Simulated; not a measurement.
# Photoemission of amorphous SiO, part 2 of 3

How wide do site differences make the core lines of amorphous SiO?

DFT, PBE, plane-wave PAW, scalar-relativistic; PAW set soft_1.

So far. Step 5 (Dynamics at 300 K): Beyond half the shortest lattice vector, 4.5 Å, g(r) counts periodic images.

**7. Valence states (continued)**

Simulated valence spectra by photon energy, shown to 13 eV, since a deeper line would dwarf them at some energies; the 100 % can be that line's tail at the edge; this run's widths, added to any smearing of the DOS itself: Gaussian 0.6 eV, Lorentzian 0.1 eV. Intensity against binding energy, zero at the valence-band maximum; values in % of the maximum within 13 eV:

| binding energy (eV) | 21.2 eV | 60 eV | 1486.7 eV | 5414.7 eV | 5950 eV |
| --- | --- | --- | --- | --- | --- |
| -1.0 | 0.225 | 0.254 | 0.746 | 0.606 | 0.601 |
| -0.5 | 0.451 | 0.570 | 2.71 | 2.33 | 2.31 |
| 0.0 | 1.54 | 2.11 | 12.6 | 10.9 | 10.8 |
| 0.5 | 4.75 | 6.28 | 34.3 | 29.7 | 29.5 |
| 1.0 | 8.66 | 11.2 | 55.7 | 47.2 | 46.9 |
| 1.5 | 8.51 | 10.4 | 36.2 | 27.2 | 26.9 |
| 2.0 | 10.8 | 12.7 | 39.2 | 29.7 | 29.4 |
| 2.5 | 12.2 | 13.8 | 43.9 | 36.7 | 36.4 |
| 3.0 | 17.0 | 18.5 | 52.2 | 45.1 | 44.9 |
| 3.5 | 35.2 | 35.7 | 47.7 | 36.3 | 36.0 |
| 4.0 | 71.5 | 71.4 | 65.2 | 42.0 | 41.3 |
| 4.5 | 94.5 | 94.2 | 77.9 | 45.8 | 44.9 |
| 5.0 | 99.7 | 99.7 | 89.2 | 53.5 | 52.5 |
| 5.5 | 86.5 | 87.2 | 89.0 | 55.3 | 54.3 |
| 6.0 | 64.4 | 66.0 | 83.5 | 54.6 | 53.6 |
| 6.5 | 50.6 | 52.6 | 80.4 | 55.3 | 54.4 |
| 7.0 | 36.0 | 37.7 | 61.5 | 43.6 | 42.9 |
| 7.5 | 33.8 | 35.1 | 54.0 | 38.7 | 38.2 |
| 8.0 | 39.2 | 40.2 | 53.4 | 37.5 | 37.0 |
| 8.5 | 37.4 | 38.7 | 67.9 | 54.7 | 54.3 |
| 9.0 | 28.9 | 30.2 | 66.3 | 57.6 | 57.3 |
| 9.5 | 22.9 | 24.5 | 72.3 | 67.1 | 67.0 |
| 10.0 | 23.7 | 25.8 | 91.0 | 87.6 | 87.5 |
| 10.5 | 21.6 | 24.0 | 97.8 | 96.7 | 96.7 |
| 11.0 | 13.6 | 19.8 | 91.9 | 92.8 | 92.8 |
| 11.5 | - | 17.5 | 73.7 | 74.4 | 74.4 |
| 12.0 | - | 11.5 | 47.1 | 47.7 | 47.8 |
| 12.5 | - | 3.18 | 13.0 | 13.1 | 13.2 |

Maxima picked by a test of local sharpness, so broad peaks and shoulders can be missing; peaks within 0.45 eV of a curve's cut are left out. Valence peaks, by row:

```
photon energy (eV)  binding energy (eV)  height (% of the maximum within 13 eV)  main shell  its share (%)
              21.2                10.05                                   23.79        O 2p           94.8
              21.2                8.152                                    39.9        O 2p          97.43
              21.2                4.902                                     100        O 2p          98.84
              21.2                1.002                                     8.7        O 2p          82.23
                60                 20.7                                   43.59        O 2s          91.16
                60                10.05                                   25.85        O 2p          85.31
                60                8.201                                   40.99        O 2p           92.2
                60                4.952                                     100        O 2p           96.1
                60                1.002                                   11.26        O 2p          61.82
              1487                 20.7                                   771.4        O 2s          95.43
              1487                 10.7                                     100       Si 3s          79.54
              1487                8.601                                   68.49       Si 3s          58.93
              1487                6.252                                   84.08       Si 3s          33.33
              1487                5.252                                   90.48        O 2p          35.46
              1487                2.852                                   54.22       Si 3s          65.85
              1487               0.9515                                   56.85       Si 3s          62.94
              5415                 20.7                                   578.1        O 2s          94.67
              5415                 10.7                                     100       Si 3s          90.08
              5415                6.351                                   56.88       Si 3s          56.67
              5415                5.452                                   55.38       Si 3s          58.79
              5415                2.852                                   47.04       Si 3s          85.96
              5415               0.9015                                   48.55       Si 3s          84.06
              5950                 20.7                                   565.7        O 2s          94.58
              5950                 10.7                                     100       Si 3s          90.46
              5950                6.351                                   55.95       Si 3s          57.84
              5950                5.452                                   54.35       Si 3s          60.16
              5950                2.852                                   46.81       Si 3s          86.73
              5950               0.9015                                   48.27       Si 3s          84.92
```

The intensity has structure finer than the step of the table below, so its rows give means over 1 eV, whole bins alone (the curve runs from -24.4 to 1.47 eV). Peaks (eV: height): Si K-beta -20.7: 69.2, -6.2: 97.0, -1.3: 100.0; Si K-beta, E along x -20.6: 66.3, -6.4: 100, -1.8: 98.2; Si K-beta, E along y -20.8: 65.1, -6.3: 105, -1.1: 122; Si K-beta, E along z -20.7: 77.0, -5.8: 89.4, -1.2: 83.4; Si L2,3 -21.7: 60.1, -10.7: 99.9, -2.9: 42.6, -0.9: 42.3.

Shapes are the site's partial DOS without matrix elements, which overweights lines from ligand s bands. The intensity by emission energy less the core level's binding energy, zero at the valence-band maximum; means over each step; 7 of 9 lines; values in % of the unpolarised maximum:

```
emission energy less the core level's binding energy (eV)  Si K-beta  Si K-beta, E along x  Si K-beta, E along y  Si K-beta, E along z  Si L2,3     O K  O K, E along x
                                                      -23       6.53                  5.59                  6.11                  7.90     7.11   0.120           0.130
                                                      -22       27.2                  24.1                  27.7                  29.8     48.3   0.541           0.636
                                                      -21       61.2                  57.6                  58.8                  67.2     42.0   0.826           0.988
                                                      -20       37.2                  38.5                  29.4                  43.7     10.5   0.463           0.475
                                                      -19       5.73                  6.00                  4.56                  6.63    0.200   0.101           0.101
                                                      -18       2.02                  2.03                  1.81                  2.23   0.0395  0.0979          0.0968
                                                      -17       1.35                  1.35                  1.28                  1.43   0.0338   0.118           0.116
                                                      -16       1.19                  1.19                  1.17                  1.21   0.0372   0.150           0.147
                                                      -15       1.26                  1.26                  1.27                  1.25   0.0498   0.206           0.200
                                                      -14       1.59                  1.59                  1.63                  1.54   0.0867   0.324           0.312
                                                      -13       2.90                  2.79                  3.14                  2.76     3.27    1.33            1.30
                                                      -12       9.03                  8.53                  10.1                  8.49     47.2    10.0            9.64
                                                      -11       21.7                  21.3                  23.1                  20.6     92.2    18.1            16.5
                                                      -10       34.6                  36.6                  36.4                  30.7     83.9    23.0            20.3
                                                       -9       51.3                  51.2                  50.1                  52.6     55.2    29.9            26.4
                                                       -8       69.6                  74.0                  64.6                  70.2     34.0    38.0            34.4
                                                       -7       85.2                  94.6                  88.2                  72.9     31.3    40.4            40.1
                                                       -6       95.0                  96.0                   101                  87.8     34.9    68.0            72.6
                                                       -5       82.7                  79.2                  89.6                  79.4     36.3    96.5             107
                                                       -4       61.8                  60.3                  63.1                  62.0     33.8    69.8            68.0
                                                       -3       70.1                  72.9                  69.5                  68.0     39.1    21.1            22.1
                                                       -2       94.0                  95.3                   109                  77.9     27.4    10.2            11.6
                                                       -1       91.9                  84.8                   113                  78.4     35.9    6.76            6.54
                                                        0       36.3                  38.4                  37.0                  33.5     12.2    1.93            1.75
```

Window up to 5.4 eV. Shell moments, by row:

```
element  shell  occupied states an atom  centre of occupied part (eV)  rms width of occupied part (eV)  centre up to the window's top (eV)  rms width up to the window's top (eV)
      O     2s                    1.633                         -19.7                            4.241                              -17.62                                  7.736
      O     2p                    5.088                        -6.226                            2.568                              -5.768                                   3.24
     Si     3s                     1.13                        -9.637                            6.136                              -6.246                                  7.755
     Si     3p                    2.001                         -7.33                            6.335                              -2.545                                  7.101
```

Electrostatic potential energy in the bc plane at fractional x = 0.838, with atoms of Si and O within 0.2 Å of it. With pseudopotentials it is smooth inside the atoms' cores, unlike the true potential.

Values in eV, 13 rows by 16 columns, each cell a mean:
```
-10  -1   5   7   7   7   8   9   9   9   7   1 -15 -16  -2  -4
-19 -21  -6  -4   7   8   8   8   8   9   8   7   3   2  -3 -26
-25 -15  -8  -9   7   8   7   7   8   8   8   8   7   6   1 -21
  0   4   7   8   8   7   7   6   7   7   7   7   7   7   7   3
  7   8   9   9   8   5  -1  -2   3   4   0  -6  -1   5   7   8
  0   0   8   9   6  -7 -25 -24 -11  -1 -23 -22 -24  -1   4   3
-22  -4   7   8   6  -8 -26 -24 -12   1 -21 -23 -22   0  -5 -23
-29  -7   6   7   2 -21 -20  -6   3   6   2  -4   1   4 -12 -29
-18 -14   2   0  -9 -32 -21   6   8   8   8   8   8   7   1 -10
-27 -33 -17 -25 -25 -13   3   8   9   9   9   9   9   8   8   5
  1  -6 -12 -26 -24 -14   5   8   9   9   9   9   8   8   8   9
  9   7   2  -7  -8   2   7   8   9   9   8   5  -1  -1   5   8
  7   7   6   6   6   7   8   9   9   8   7  -2 -23 -24  -3   7
```
Columns run along b (8.9 Å; values clipped at the 3rd and 97th percentile), rows up along c (8.9 Å). Atoms in or near the plane, at fractional coordinates: Si at (0.24, 0.21), Si at (0.01, 0.85), Si at (0.71, 0.53), Si at (0.43, 0.52), O at (0.06, 0.26), O at (0.35, 0.36).

ELF in the bc plane at fractional x = 0.838, with atoms of Si and O within 0.2 Å of it. It is the smooth field of the valence electrons, not physical close to the nuclei.

Values, 13 rows by 16 columns, each cell a mean:
```
0.64 0.33 0.24 0.23 0.10 0.03 0.02 0.01 0.01 0.09 0.50 0.79 0.75 0.58 0.69 0.78
0.33 0.44 0.70 0.76 0.47 0.07 0.06 0.05 0.02 0.04 0.27 0.58 0.62 0.49 0.58 0.49
0.37 0.46 0.73 0.81 0.51 0.09 0.15 0.10 0.03 0.02 0.04 0.11 0.25 0.51 0.80 0.73
0.34 0.15 0.28 0.38 0.14 0.15 0.28 0.18 0.05 0.04 0.09 0.07 0.05 0.19 0.55 0.62
0.26 0.33 0.15 0.03 0.09 0.47 0.62 0.45 0.21 0.14 0.19 0.18 0.14 0.08 0.06 0.10
0.67 0.75 0.57 0.10 0.14 0.49 0.49 0.42 0.60 0.70 0.44 0.26 0.33 0.52 0.32 0.30
0.61 0.67 0.40 0.06 0.22 0.48 0.38 0.34 0.80 0.95 0.85 0.63 0.82 0.95 0.81 0.38
0.28 0.30 0.11 0.12 0.64 0.74 0.76 0.45 0.42 0.76 0.84 0.77 0.87 0.94 0.86 0.32
0.76 0.72 0.49 0.25 0.73 0.64 0.76 0.56 0.10 0.13 0.20 0.18 0.24 0.40 0.40 0.47
0.73 0.58 0.77 0.32 0.42 0.63 0.56 0.31 0.04 0.01 0.06 0.14 0.12 0.04 0.07 0.56
0.72 0.70 0.51 0.25 0.27 0.22 0.12 0.03 0.00 0.03 0.20 0.36 0.32 0.14 0.04 0.30
0.10 0.12 0.14 0.28 0.34 0.25 0.09 0.02 0.00 0.02 0.13 0.28 0.33 0.33 0.35 0.18
0.48 0.14 0.05 0.08 0.11 0.09 0.04 0.01 0.00 0.05 0.25 0.48 0.46 0.53 0.77 0.74
```
Columns run along b (8.9 Å), rows up along c (8.9 Å). Atoms in or near the plane, at fractional coordinates: Si at (0.24, 0.21), Si at (0.01, 0.85), Si at (0.71, 0.53), Si at (0.43, 0.52), O at (0.06, 0.26), O at (0.35, 0.36).

Valence density in the bc plane at fractional x = 0.838, with atoms of Si and O within 0.2 Å of it. It is the smooth field of the valence electrons, not physical close to the nuclei.

Ten steps, logarithmic in the rise over the least value, from '_' (0.0 e/Å³) to '@' (6.9 e/Å³), each cell a mean:
```
--::::..........________________..::--==========--
------------::..________________..::--============
::--==++++++==::..______________..::::------====--
::--==**####++--....______________..::::----====--
----==++##**++::......____________......::----==--
------==++==--::........__________........::::----
::::::::::::..............____................::::
..........____....::::::::......::::::............
::::::::..____..::--------::::::------::..........
--====--..____..::----------------------::::....::
++**++==::..__..::--------======--::::------::::--
++**++==::....::----::::--========--::--==------==
======--......--==++==--------====----========----
------::....--++**##**==--::::--------------==--::
====--::..::==##@@@@##==::......::::::::::--------
++****==--::==##@@@@##==::________..........::--==
##@@%%**==--==**####++--..__________________..::==
%%@@@@##++----==++==--..______________..____..::==
**%%%%**++--::----::..____________........____..--
==++++==--::::----::..____________..::::....__..::
..::::::::--------::______________..::::::........
........::::----::..______________..::--::::::....
....__....::::::::..____________..::::--------::::
::................______________..::------------::
```
Columns run along b (8.9 Å), rows up along c (8.9 Å). Atoms in or near the plane, at fractional coordinates: Si at (0.24, 0.21), Si at (0.01, 0.85), Si at (0.71, 0.53), Si at (0.43, 0.52), O at (0.06, 0.26), O at (0.35, 0.36).

The spectra weight each projected shell by its atomic cross section (Dirac–Hartree–Slater) and angular factor, for linear light with the analyser at 0° from the polarisation. Broadening, on top of any smearing of the DOS itself: a Gaussian of 0.6 eV and a Lorentzian of 0.1 eV plus 0 times the binding energy (full widths), Fermi edge at 77 K. Curves are cut 10 eV under the photon energy, above any shell that the free atom's threshold puts out of reach, or at the lower edge of the window: 11.2 eV at 21.2 eV, 24.5 eV at 60 eV, 24.5 eV at 1486.7 eV, 24.5 eV at 5414.7 eV and 24.5 eV at 5950 eV. Dipole terms alone, which is rough above 3 keV; no background, satellites or final-state effects.

Share of each shell in the spectrum's area (%), by photon energy:

| shell | 21.2 eV | 60 eV | 1486.7 eV | 5414.7 eV | 5950 eV |
| --- | --- | --- | --- | --- | --- |
| O 2s | 0.0 | 14.0 | 63.5 | 60.7 | 60.3 |
| O 2p | 97.0 | 78.2 | 6.7 | 1.4 | 1.2 |
| Si 3s | 1.3 | 3.5 | 25.0 | 36.4 | 37.1 |
| Si 3p | 1.7 | 4.3 | 4.9 | 1.6 | 1.4 |

Cross sections used, in Mb an electron:

| shell | 21.2 eV | 60 eV | 1486.7 eV | 5414.7 eV | 5950 eV |
| --- | --- | --- | --- | --- | --- |
| O 2s | - | 0.41 | 9.4e-4 | 2.4e-5 | 1.8e-5 |
| O 2p | 2.7 | 0.89 | 6.3e-5 | 4.6e-7 | 3.1e-7 |
| Si 3s | 0.13 | 0.15 | 5.3e-4 | 2.1e-5 | 1.6e-5 |
| Si 3p | 0.15 | 0.13 | 8.8e-5 | 1.1e-6 | 7.5e-7 |

The largest force component on a free atom is 0.046 eV/Å, a little over the usual target of 0.03 eV/Å.

**8. Z+1 stand-in on atom 1**

System of this step: Si20PO21. The cell holds 42 atoms: 1 P, 20 Si and 21 O. Its edges and angles: a = 8.942 Å, b = 8.942 Å, c = 8.942 Å, α = 90.0°, β = 90.0°, γ = 90.0°.

An atom with a screened core hole acts much like the next element, so total energies with that element on different sites give core-level shifts.

Input file input.yaml:

```yaml
crystal:
  lattice:
    - [8.9421172301, 0.0, 0.0]
    - [0.0, 8.9421172301, 0.0]
    - [0.0, 0.0, 8.9421172301]
  atoms:
    - { symbol: P, position: [0.5683476479, 1.0849529681, 0.5428756229] }
    - { symbol: Si, position: [0.4100339422, 0.2856374089, 0.3344144762] }
    - { symbol: Si, position: [0.5844463708, 0.0714581113, -0.1214813689] }
    - { symbol: Si, position: [0.7757452275, 0.8038006021, 0.0017706286] }
    - { symbol: Si, position: [0.8380598306, 0.2425176481, 0.2082222065] }
    - { symbol: Si, position: [0.8270632534, 0.0093316627, 0.8494386415] }
    - { symbol: Si, position: [0.617359671, 1.2707426083, 0.0509825585] }
    - { symbol: Si, position: [1.0335506336, 1.263822371, -0.0774229455] }
[... 30 atom lines left out ...]
    - { symbol: O, position: [0.7090152881, 0.7479133627, 0.1695430658] }
    - { symbol: O, position: [0.4188838881, 0.7644871674, 0.7617153734] }
    - { symbol: O, position: [0.6844458073, 0.739518638, 0.6265973887] }
    - { symbol: O, position: [1.1733781641, 1.1462330009, 0.9271696263] }
kpoints:
  mp_grid: { grid: [2, 2, 2] }
scf:
  occupations: { method: fermi_dirac, width: 0.03 }
  n_extra_bands: 31
hamiltonian:
  xc: pbe
  pseudopotentials: { kind: paw, paw: { folder: soft_1 } }
output:
  forces: true
```

Command:

```sh
dft run input.yaml --threads 8 --pin off --max-ram 23552MiB --backend cpu --events-out ev --progress --plain --runs-dir out
```

Elapsed: 14 s, on 8 threads of Arm Neoverse V2, shared host; peak memory 3.4 GiB; 1.8 min of CPU time.

This run has no spin polarisation although its electron count is odd.

Numbers from this step:

* free energy: -25401.6654 eV
* energy at zero smearing: -25401.6517 eV
* smearing term TS: 0.02726 eV
* Fermi energy: 5.445 eV

Forces of up to 3.09 eV/Å remain, so this geometry is not at rest at this level.

**9. Z+1 stand-in on atom 2**

System of this step: Si20PO21. The cell holds 42 atoms: 20 Si, 1 P and 21 O. Cell: a = 8.942 Å, b = 8.942 Å, c = 8.942 Å, α = 90.0°, β = 90.0°, γ = 90.0°.

The same swap on atom 2.

input.yaml, as its differences from that of step 8:

```diff
@@ -6,4 +6,4 @@
   atoms:
-    - { symbol: P, position: [0.5683476479, 1.0849529681, 0.5428756229] }
-    - { symbol: Si, position: [0.4100339422, 0.2856374089, 0.3344144762] }
+    - { symbol: Si, position: [0.5683476479, 1.0849529681, 0.5428756229] }
+    - { symbol: P, position: [0.4100339422, 0.2856374089, 0.3344144762] }
     - { symbol: Si, position: [0.5844463708, 0.0714581113, -0.1214813689] }
```

Run time: 12 s. Hardware: 8 threads; peak memory 3.4 GiB; 95 s of CPU time.

Numbers from this step:

* free energy: -25400.4113 eV
* energy at zero smearing: -25400.4020 eV
* smearing term TS: 0.01865 eV
* Fermi energy: 5.363 eV

**10. Z+1 stand-in on atom 3**

System of this step: Si20PO21. The cell holds 42 atoms: 20 Si, 1 P and 21 O. Its edges and angles: a = 8.942 Å, b = 8.942 Å, c = 8.942 Å, α = 90.0°, β = 90.0°, γ = 90.0°.

The same swap on atom 3.

input.yaml, as its differences from that of step 9:

```diff
@@ -7,4 +7,4 @@
     - { symbol: Si, position: [0.5683476479, 1.0849529681, 0.5428756229] }
-    - { symbol: P, position: [0.4100339422, 0.2856374089, 0.3344144762] }
-    - { symbol: Si, position: [0.5844463708, 0.0714581113, -0.1214813689] }
+    - { symbol: Si, position: [0.4100339422, 0.2856374089, 0.3344144762] }
+    - { symbol: P, position: [0.5844463708, 0.0714581113, -0.1214813689] }
     - { symbol: Si, position: [0.7757452275, 0.8038006021, 0.0017706286] }
```

It took 13 s on 8 threads; peak memory 3.4 GiB.

This step gave:

- free energy: -25403.0059 eV
- energy at zero smearing: -25402.9962 eV
- smearing term TS: 0.01946 eV
- Fermi energy: 5.343 eV

(Continued in part 3 of 3.)

[Logs are printed without paths, hosts, clocks, repeated set-up lines and the standing remarks that a program may print on its own settings, such as how far it seeks lower states.]

[Hosts, paths, dates, database ids (printed as entryN), source tags and the programs' standing remarks are cut or masked in the printed files.]

[Maps of the electrostatic potential energy from the program leave out the sawtooth potential of an applied field or a dipole correction, so their vacuum need not be flat; work functions include it.]
